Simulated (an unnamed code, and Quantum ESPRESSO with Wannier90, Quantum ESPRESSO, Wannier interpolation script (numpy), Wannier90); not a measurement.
**2H NiCl2 monolayer in the unnamed code and in Quantum ESPRESSO with Wannier90**

Aim: run one cell of 2H NiCl2 monolayer through two programs and see how far the Hall conductivities agree.

Calculated with the unnamed code, and Quantum ESPRESSO with Wannier90; PBE with U = 3 eV on Ni, plane waves, spinors with spin–orbit coupling; Wannier interpolation.

Most raw output is cut from this account.

### Step 1. Set-up

The cell holds 3 atoms: 1 Ni and 2 Cl. Its edges and angles: a = 2.879 Å, b = 2.879 Å, c = 15.930 Å, α = 90.0°, β = 90.0°, γ = 120.0°. own sheet built from covalent radii, 13 A of vacuum; start for a relaxation. Vacuum lies along c.

 

### Step 2. Coarse relaxation

The built sheet is only a guess, so atoms and in-plane cell are relaxed first, cheaply: no spin–orbit coupling and a coarse mesh. The height of the cell is held.

Contents of input.yaml:

```yaml
crystal:
  lattice:
    - [2.87924, 0.0, 0.0]
    - [-1.43962, 2.493495, 0.0]
    - [0.0, 0.0, 15.93]
  atoms:
    - { symbol: Ni, position: [0.0, 0.0, 0.5], spin: 2.0 }
    - { symbol: Cl, position: [0.33333333, 0.66666667, 0.59187424] }
    - { symbol: Cl, position: [0.33333333, 0.66666667, 0.40812576] }
magnetization:
  spin_polarized: true
kpoints:
  mp_grid: { grid: [7, 7, 1] }
scf:
  occupations: { method: fermi_dirac, width: 0.05 }
  max_iter: 100
hamiltonian:
  xc: pbe
  hubbard: { sites: [{ species: Ni, l: d, u_eff: 3.0 }] }
relax:
  adjacent_minimum: "off"
  f_tol: 0.05
  max_steps: 40
  cell: { fix: [c, alpha, beta] }
```

The run is started by

```bash
$ dft run input.yaml --threads 4 --pin off --max-ram 10240MiB --backend cpu --events-out ev --progress --plain --runs-dir out
```

It took 16 s on 4 threads of Arm Neoverse V1, shared host; peak memory 0.37 GiB.

Step by step:

```csv
step,energy less that of the first step (eV),largest force component (eV/Å),pressure (GPa),volume (Å³)
1,0.0000,2.6656,16.24,114.37
2,-1.1291,1.3528,8.72,125.78
3,-1.7314,0.4404,3.65,137.87
4,-1.9352,0.1711,0.71,150.41
5,-1.9439,0.0335,0.03,153.04
6,-1.9440,0.0016,-0.05,153.20
7*,-1.9967,0.0005,0.58,153.20
8,-2.0087,0.0057,0.19,156.70
9,-2.0099,0.0010,0.01,158.32
10*,-2.0102,0.0009,0.00,158.32
```

Relaxation steps marked * repeat the geometry before them on a plane-wave basis chosen anew for their cell, so energy and pressure can jump there.

Forces are held to the 12 operations that the run works with; a distortion that breaks them can't arise in this run.

```csv
cell as run,before,after,change
a (Å),2.879,3.388,+17.7 %
b (Å),2.879,3.388,+17.7 %
```

The atoms that moved most (Å, along periodic axes as changes of fractional coordinates times the final cell, across vacuum about the mean position):

| atom | dx | dy | dz | length |
| --- | --- | --- | --- | --- |
| Cl2 | 0.000 | 0.000 | 0.039 | 0.039 |
| Cl3 | 0.000 | 0.000 | -0.039 | 0.039 |

Final coordinates:

```xyz
3
Lattice="3.3877 0.0000 0.0000 -1.6938 2.9338 0.0000 0.0000 0.0000 15.9300" Properties=species:S:1:pos:R:3
Ni    0.0000    0.0000    7.9650
Cl    0.0000    1.9559    9.4676
Cl    0.0000    1.9559    6.4624
```

### Step 3. Relaxation

A finer mesh and a tighter force limit carry the relaxation on; a new start also renews the basis for the changed cell.

input.yaml, the sections that differ from step 2:

```yaml
crystal:
  lattice:
    - [3.3876701717, 0.0, 0.0]
    - [-1.6938350858, 2.9338084283, 0.0]
    - [0.0, 0.0, 15.93]
  atoms:
    - { symbol: Ni, position: [0.0, 0.0, 0.5], spin: 2.0 }
    - { symbol: Cl, position: [0.3333333333, 0.6666666667, 0.594326133] }
    - { symbol: Cl, position: [0.3333333333, 0.6666666667, 0.405673867] }
kpoints:
  mp_grid: { grid: [8, 8, 1] }
relax:
  adjacent_minimum: "off"
  f_tol: 0.01
  max_steps: 60
  cell: { fix: [c, alpha, beta] }
# magnetization, scf, hamiltonian: as in step 2
```

The job ended after 6 s (4 threads; peak memory 0.38 GiB; 22 s of CPU time).

Little changed from the start: no atom moved by 0.005 Å and no cell edge by 0.1 %.

The relaxations use PAW potentials, the runs below norm-conserving ones.

### Step 4. SCF on spinors, the unnamed code

Without spin–orbit coupling the anomalous Hall conductivity of a collinear magnet vanishes, so the run uses two-component states. It also sets the energy scale for the windows of the Wannier step. With the coupling on, the direction of the moments lowers the symmetry and decides which components may be finite. A path through the zone is solved too, as a test for the model.

Starting order: parallel moments, majority spin along (0.00, 0.00, 1.00).

Contents of input.yaml:

```yaml
crystal:
  lattice:
    - [3.3876701717, 0.0, 0.0]
    - [-1.6938350858, 2.9338084283, 0.0]
    - [0.0, 0.0, 15.93]
  atoms:
    - { symbol: Ni, position: [0.0, 0.0, 0.5], spin: 2.0, spin_axis: [0.0, 0.0, 1.0] }
    - { symbol: Cl, position: [0.3333333333, 0.6666666667, 0.594326133] }
    - { symbol: Cl, position: [0.3333333333, 0.6666666667, 0.405673867] }
kpoints:
  mp_grid: { grid: [7, 7, 1] }
  band_path:
    path:
      - [0.0, 0.0, 0.0]
      - [0.5, 0.0, 0.0]
      - [0.3333333333, 0.3333333333, 0.0]
      - [0.0, 0.0, 0.0]
    npoints: 15
scf:
  occupations: { method: fermi_dirac, width: 0.05 }
  n_extra_bands: 6
  max_iter: 120
hamiltonian:
  xc: pbe
  pseudopotentials: { kind: nc_fr }
  hubbard: { sites: [{ species: Ni, l: d, u_eff: 3.0 }] }
magnetization:
  noncollinear: true
  spin_orbit: true
basis:
  ecutwfc: 1070.0
output:
  write_bands: true
  eigenvalues: true
checkpoint:
  write: ck
```

It took 83 s on 4 threads; peak memory 2.6 GiB; 5.4 min of CPU time.

This step gave:

```yaml
fermi_energy: -1.851 eV
gap_the_smaller_of_mesh_and_path: 1.007 eV
magnetization: 1.983 μB
```

The run ends ferromagnetic, in the typed pattern.

The cutoff lies under the one recommended for these potentials, to save time; total energies need not be converged at it.

### Step 5. Topological invariants

The run restarts from the converged density, follows the filled states over planes of the zone, and reads parities where the symmetry of the state allows it.

input.yaml, the sections that differ from step 4:

```yaml
kpoints:
  mp_grid: { grid: [7, 7, 1] }
checkpoint:
  read: ck
output:
  topological_invariants: true
# crystal, scf, hamiltonian, magnetization, basis: as in step 4
```

Run time: 76 s. Hardware: 4 threads; peak memory 2.1 GiB.

Planes of the zone:

| normal | place | result |
| --- | --- | --- |
| b3 | centre | Chern number 0 |

All planes carry Chern number 0, so the filled bands give no quantised Hall current.

### Step 6. Wannier functions

The dense sums are done on a tight-binding model made from this coarse mesh. The frozen window covers the Fermi energy, where the model has to be best; the outer window reaches high to give the trial orbitals states to project on.

Trial orbitals: Ni 4s, Ni 3d, Cl 3s and Cl 3p (28 spinor functions). The windows are counted from -1.83 eV, midway between the highest filled and the lowest empty state of the run before: outer to 10.6 eV above it, frozen to 3.5 eV.

Edit input.yaml of step 5 so:

```diff
@@ -26,3 +26,12 @@
   read: ck
+  post_process_only: true
 output:
-  topological_invariants: true
+  wannier:
+    kmesh: [5, 5, 1]
+    projections:
+      - { species: Ni, l: s, shell: 4 }
+      - { species: Ni, l: d, shell: 3 }
+      - { species: Cl, l: s, shell: 3 }
+      - { species: Cl, l: p, shell: 3 }
+    seedname: w
+    disentanglement: { window: [-17.74, 8.78], frozen_window: [-17.74, 1.66] }
```

It took 63 s on 4 threads; peak memory 1.9 GiB.

The run warns that some states missed the solver's threshold; the test on the path below shows whether that reached the model.

The run wrote the overlaps, projections and energies for the next step.

### Step 7. Sums over the zone

The Berry curvature peaks sharply where spin–orbit coupling splits states near the Fermi energy, so the sum is repeated on finer meshes, and a temperature smooths the occupation step.

A script picks the subspace from the projections, lowers the spread by a short descent, and takes spin and orbital operators from the orthonormalised projections. Pairs of states closer than 0.02 eV are damped in the spin and orbital sums (the key broadening serves the optics alone). Meshes are rounded to multiples of the Wannier mesh, and the results are averaged over the point group, which imposes its zeros and equalities. The tops of the windows are set anew from the energies on the Wannier mesh. The cell holds 15.9 Å along the normal, vacuum included. Logs give S/cm of that cell; tables and results give the sheet's conductance, and components with a current or field along the normal have no meaning. The axis is that of the majority spin, which the programs print as a positive magnetization.

Contents of berry.in:

```
seed = w
model = projections
fermi_energy = -1.83409
temperature = 100
threads = 4
moments = -0.000 -0.000 1.478  -0.000 -0.000 0.193  -0.000 0.000 0.193
meshes = 55 55 1  120 120 1  180 180 1
reduce_mesh = true
outer_window = -17.74 8.39
frozen_window = -17.74 1.67
subspace_iterations = 15
spread_steps = 150
start = atomic
broadening = 0.05
plane = -0.5 -0.5 -0.0  1 0 0  0 1 0
plane_points = 61
tight_binding_limit = true
bands_file = bands.tsv
path = 0 0 0  0.5 -0 0  0.33333333 0.33333333 0  0 0 0
check_window = 2.0
```

The run is started by

```bash
$ python berry.py berry.in
```

It took 9.9 s on 4 threads; peak memory 0.13 GiB; 24 s of CPU time.

The model follows the run's bands within 2.0 eV of the Fermi energy to 3.6 meV r.m.s. and 14 meV at worst, inside the 50 and 400 meV that were set as limits.

On the meshes from coarse to fine the Hall conductance at 100 K reads 0.000, 0.000 and 0.000 e²/h. The value is small.

On the meshes from coarse to fine the spin Hall component z:xy at 100 K reads -0.002, -0.002 and -0.002 (hbar/e) e²/h. The value is small.

T = 100 K, mesh [180, 180, 1]. Anomalous Hall conductivity, xy against shift of the Fermi energy, zero at the neutral filling:

shift of the Fermi energy (eV), anomalous Hall conductivity, xy (e²/h) and a bar from the least value:
```
    -1.50       0.02 ###############
    -1.35      -0.45 ########
    -1.20      -0.87 #
    -1.05      -0.97 
    -0.95       0.04 ###############
    -0.80       0.03 ###############
    -0.65       0.02 ##############
    -0.50       0.08 ###############
    -0.35       0.00 ##############
    -0.20       0.00 ##############
    -0.05       0.00 ##############
     0.00       0.00 ##############
     0.05       0.00 ##############
     0.20       0.00 ##############
     0.35       0.00 ##############
     0.50       0.00 ##############
     0.65       0.98 ############################
     0.80       0.57 ######################
     0.95       0.54 ######################
     1.05       1.08 ##############################
     1.20       0.00 ##############
     1.35       0.00 ##############
     1.50       0.00 ##############
```

T = 100 K, mesh [180, 180, 1]. The spin Hall conductivity, z:xy by shift of the Fermi energy, zero at the neutral filling:

```csv
shift of the Fermi energy (eV),"spin Hall conductivity, z:xy ((hbar/e) e²/h)"
-1.50,-0.05
-1.35,0.27
-1.20,0.456
-1.05,0.514
-0.95,0.021
-0.80,0.013
-0.65,0.006
-0.50,0.002
-0.35,-0.002
-0.20,-0.002
-0.05,-0.002
0.00,-0.002
0.05,-0.002
0.20,-0.002
0.35,-0.002
0.50,-0.004
0.65,0.468
0.80,0.276
0.95,0.256
1.05,0.375
1.20,-0.003
1.35,-0.003
1.50,-0.003
```

### Step 8. SCF on spinors, Quantum ESPRESSO

The second program starts from the same cell and the same pattern of moments (typed as fractions of the valence charge, somewhat larger).

Starting order: parallel moments, majority spin along (0.00, 0.00, 1.00).

Contents of scf.in:

```
&control
  calculation = 'scf', prefix = 'w', outdir = './tmp', pseudo_dir = './pseudo'
/
&system
  ibrav = 0, nat = 3, ntyp = 2
  ecutwfc = 83
  occupations = 'smearing', smearing = 'fd', degauss = 0.003675
  nbnd = 39
  noncolin = .true., lspinorb = .true.
  starting_magnetization(1) = 0.167, angle1(1) = 0.0000, angle2(1) = 0.0000
/
&electrons
  conv_thr = 1e-09, mixing_beta = 0.4, mixing_mode = 'plain', electron_maxstep = 100
/
CELL_PARAMETERS angstrom
 3.38767017 -0.00000000 0.00000000
 -1.69383509 2.93380843 0.00000000
 0.00000000 0.00000000 15.93000000
ATOMIC_SPECIES
 Ni 1.0 Ni.upf
 Cl 1.0 Cl.upf
ATOMIC_POSITIONS crystal
 Ni 0.00000000 -0.00000000 0.50000000
 Cl 0.33333333 0.66666667 0.59432613
 Cl 0.33333333 0.66666667 0.40567387
K_POINTS automatic
 7 7 1 0 0 0
HUBBARD ortho-atomic
 U Ni-3d 3.0
```

The run is started by

```bash
$ OMP_NUM_THREADS=1 mpirun -n 4 pw.x -nk 4 -in scf.in > scf.out
```

This step gave:

- Fermi energy: -1.848 eV
- magnetization: 0, 0, 1.99 μB
- absolute magnetization: 2.07 μB

The run ends ferromagnetic, in the typed pattern.

### Step 9. States on the Wannier mesh

This interface needs every point of a uniform mesh, without symmetry, and many empty states for the outer window.

Contents of nscf.in:

```
&control
  calculation = 'nscf', prefix = 'w', outdir = './tmp', pseudo_dir = './pseudo', verbosity = 'low'
/
&system
  ibrav = 0, nat = 3, ntyp = 2
  ecutwfc = 83
  occupations = 'smearing', smearing = 'fd', degauss = 0.003675
  nbnd = 102
  noncolin = .true., lspinorb = .true.
  starting_magnetization(1) = 0.167, angle1(1) = 0.0000, angle2(1) = 0.0000
  nosym = .true., noinv = .true.
/
&electrons
  conv_thr = 1e-09, mixing_beta = 0.4, mixing_mode = 'plain', electron_maxstep = 100, diago_full_acc = .true.
/
CELL_PARAMETERS angstrom
 3.38767017 -0.00000000 0.00000000
 -1.69383509 2.93380843 0.00000000
 0.00000000 0.00000000 15.93000000
ATOMIC_SPECIES
 Ni 1.0 Ni.upf
 Cl 1.0 Cl.upf
ATOMIC_POSITIONS crystal
 Ni 0.00000000 -0.00000000 0.50000000
 Cl 0.33333333 0.66666667 0.59432613
 Cl 0.33333333 0.66666667 0.40567387
K_POINTS crystal
25
 0.0000000000 0.0000000000 0.0000000000 0.04000000
 0.0000000000 0.2000000000 0.0000000000 0.04000000
 0.0000000000 0.4000000000 0.0000000000 0.04000000
 ... (the rest of the uniform mesh)
HUBBARD ortho-atomic
 U Ni-3d 3.0
```

The run is started by

```bash
$ OMP_NUM_THREADS=1 mpirun -n 4 pw.x -nk 4 -in nscf.in > nscf.out
```

### Step 10. The interface to Wannier90

Overlaps between neighbouring points give spreads and the position operator; the spin matrices serve the spin current.

Contents of pw2wan.in:

```
&inputpp
  outdir = './tmp', prefix = 'w', seedname = 'w'
  write_mmn = .true., write_amn = .true., write_spn = .true., spn_formatted = .true.
/
```

The run is started by

```bash
$ OMP_NUM_THREADS=1 mpirun -n 4 pw2wannier90.x -in pw2wan.in > pw2wannier90.out
```

### Step 11. Wannier90

The subspace is chosen for smoothness across the zone with the frozen states kept; with no localisation steps the functions are the projections of the trial orbitals on that subspace.

Contents of w.win:

```
num_wann = 28
num_bands = 94
exclude_bands = 1-8
dis_win_max = 19.95
dis_froz_max = 1.7
dis_num_iter = 40
dis_conv_tol = 1e-7
dis_mix_ratio = 0.8
num_iter = 0
conv_tol = 1e-6
conv_window = 4
num_print_cycles = 50
guiding_centres = true
spinors = true
spn_formatted = true
write_u_matrices = true
begin projections
f=0.000000,-0.000000,0.500000:s;d
f=0.333333,0.666667,0.594326:s;p
f=0.333333,0.666667,0.405674:s;p
end projections
begin unit_cell_cart
ang
 3.38767017 -0.00000000 0.00000000
 -1.69383509 2.93380843 0.00000000
 0.00000000 0.00000000 15.93000000
end unit_cell_cart
begin atoms_frac
Ni 0.00000000 -0.00000000 0.50000000
Cl 0.33333333 0.66666667 0.59432613
Cl 0.33333333 0.66666667 0.40567387
end atoms_frac
mp_grid = 5 5 1
begin kpoints
 0.0000000000 0.0000000000 0.0000000000
 0.0000000000 0.2000000000 0.0000000000
 0.0000000000 0.4000000000 0.0000000000
 ... (the rest of the uniform mesh)
end kpoints
```

The run is started by

```bash
$ OMP_NUM_THREADS=1 mpirun -n 4 wannier90.x w > wannier90.out
```

Read from the output:

```yaml
gauge_invariant_spread: 19.77 Å²
diagonal_spread: 0.009573 Å²
off_diagonal_spread: 7.388 Å²
total_spread: 27.17 Å²
```

Interpolated by postw90 (geninterp) along a path through the zone, the model misses the run's bands near the Fermi energy by 3.5 meV r.m.s. (13 meV at most).

### Step 12. Sums over the zone

The same sums are made on Wannier90's model.

A script takes Wannier90's subspace and gauge as they are, with no iterations of its own, and reads the exact spin matrices. Pairs of states closer than 0.02 eV are damped in the spin and orbital sums (the key broadening serves the optics alone). Meshes are rounded to multiples of the Wannier mesh, and the results are averaged over the point group, which imposes its zeros and equalities. The cell holds 15.9 Å along the normal, vacuum included. Logs give S/cm of that cell; tables and results give the sheet's conductance, and components with a current or field along the normal have no meaning. The axis is that of the majority spin, which the programs print as a positive magnetization.

Contents of berry.in:

```
seed = w
model = wannier90
reduce_mesh = true
fermi_energy = -1.81864
temperature = 100
threads = 4
moments = -0.000 -0.000 1.535  -0.000 0.000 0.190  0.000 -0.000 0.190
meshes = 55 55 1  120 120 1  180 180 1
outer_window = -17.79 19.95
frozen_window = -17.79 1.7
broadening = 0.1
plane = -0.5 -0.5 -0.0  1 0 0  0 1 0
plane_points = 61
```

The run is started by

```bash
$ python berry.py berry.in
```

Wall time 7.4 s (4 threads); peak memory 0.2 GiB; 20 s of CPU time.

The model follows the run's bands within 2.01 eV of the Fermi energy to 3.5 meV r.m.s. and 13 meV at worst, inside the 50 and 400 meV that were set as limits.

On the meshes from coarse to fine the Hall conductance at 100 K reads 0.000, 0.000 and 0.000 e²/h. The value is small.

On the meshes from coarse to fine the spin Hall component z:xy at 100 K reads -0.001, -0.001 and -0.001 (hbar/e) e²/h. The value is small.

### Step 13. Side by side

Potentials: norm-conserving in the unnamed code, norm-conserving in Quantum ESPRESSO (the same PseudoDojo files). Cutoffs 1070 and 1129.3 eV, self-consistent meshes 7×7×1 and 7×7×1, smearing 0.05 and 0.05 eV. U acts on each program's own orbitals.

```
                                              quantity   unnamed  Quantum ESPRESSO
                          Hall conductivity, xy (e²/h)         0                 0
                        Nernst conductivity, xy (nA/K)         0                 0
                spin Hall conductivity ((hbar/e) e²/h)    -0.002            -0.001
miss along the path near the Fermi energy, r.m.s. (eV)  0.003606            0.0035
```

The runs together. Anomalous Hall conductivity against shift of the Fermi energy, zero at the neutral filling:

```csv
shift of the Fermi energy (eV),unnamed code (e²/h),Quantum ESPRESSO (e²/h)
-1.50,0.023,0.516
-1.40,-0.262,-0.286
-1.35,-0.451,-0.484
-1.25,-1.17,-1.52
-1.20,-0.868,-0.535
-1.10,-0.889,-1.35
-1.00,-0.221,-0.023
-0.95,0.044,0.04
-0.85,0.035,0.03
-0.75,0.024,0.023
-0.70,0.019,0.021
-0.60,0.015,0.027
-0.55,0.03,0.069
-0.45,0,0
-0.35,0,0
-0.30,0,0
-0.20,0,0
-0.10,0,0
-0.05,0,0
0.00,0,0
0.05,0,0
0.10,0,0
0.20,0,0
0.30,0,0
0.35,0,0
0.45,0,0
0.55,-0.037,-0.009
0.60,0.326,0.642
0.70,1.12,1.11
0.75,0.777,0.693
0.85,0.542,0.553
0.95,0.54,0.517
1.00,0.431,0.546
1.10,0.333,0.291
1.20,0,0
1.25,0,0
1.35,0,0
1.40,0,0
1.50,0,0
```

### Step 14. Outcome

| Item | Value |
| --- | --- |
| Hall conductivity, xy, the unnamed code | 0 e²/h |
| Hall conductivity, xy, Quantum ESPRESSO | 0 e²/h |
| spin Hall conductivity, the unnamed code | -0.002 (hbar/e) e²/h |
| spin Hall conductivity, Quantum ESPRESSO | -0.001 (hbar/e) e²/h |
| direct gap between filled and empty bands | open |
| Chern numbers of the planes | 0 |

At the Fermi energy the Hall values are small in both programs, 0 and 0. All planes carry Chern number 0, so the filled bands give no quantised Hall current. At the Fermi energy the spin Hall values are small in both programs, -0.002 and -0.001. Both models are summed by one script on like meshes, so this tests the states and the Wannier functions, not the sum. The spin operators differ too: projected for the unnamed code, exact for Quantum ESPRESSO. The self-consistent runs give net moments of 1.98 and 1.99 μB a cell. In the results only the spin Hall component with the spin along the moments is given; where spin–orbit splittings are small, it also hangs on the damping of close pairs (0.02 eV here). Only the intrinsic part is computed; wherever there are carriers, scattering adds side-jump and skew parts of either sign. The typed magnetic state was kept; it was not shown to be the lowest, and a real sample may order otherwise.

[Logs and program files are shortened in this print: banners, set-up blocks, solver, clock and traceback lines can be left out without a mark of their own.]

[Logs are printed without paths, hosts, clocks, repeated set-up lines and the standing remarks that a program may print on its own settings, such as how far it seeks lower states.]

[Hosts, paths, dates, database ids (printed as entryN), source tags and the programs' standing remarks are cut or masked in the printed files.]

[Where a cell is said to come from a database of computed structures, the database is the Materials Project.]

[Lattice constants of own cells that a recipe calls measured were typed without a cited source.]

[This study's Quantum ESPRESSO runs used version 7.5.]
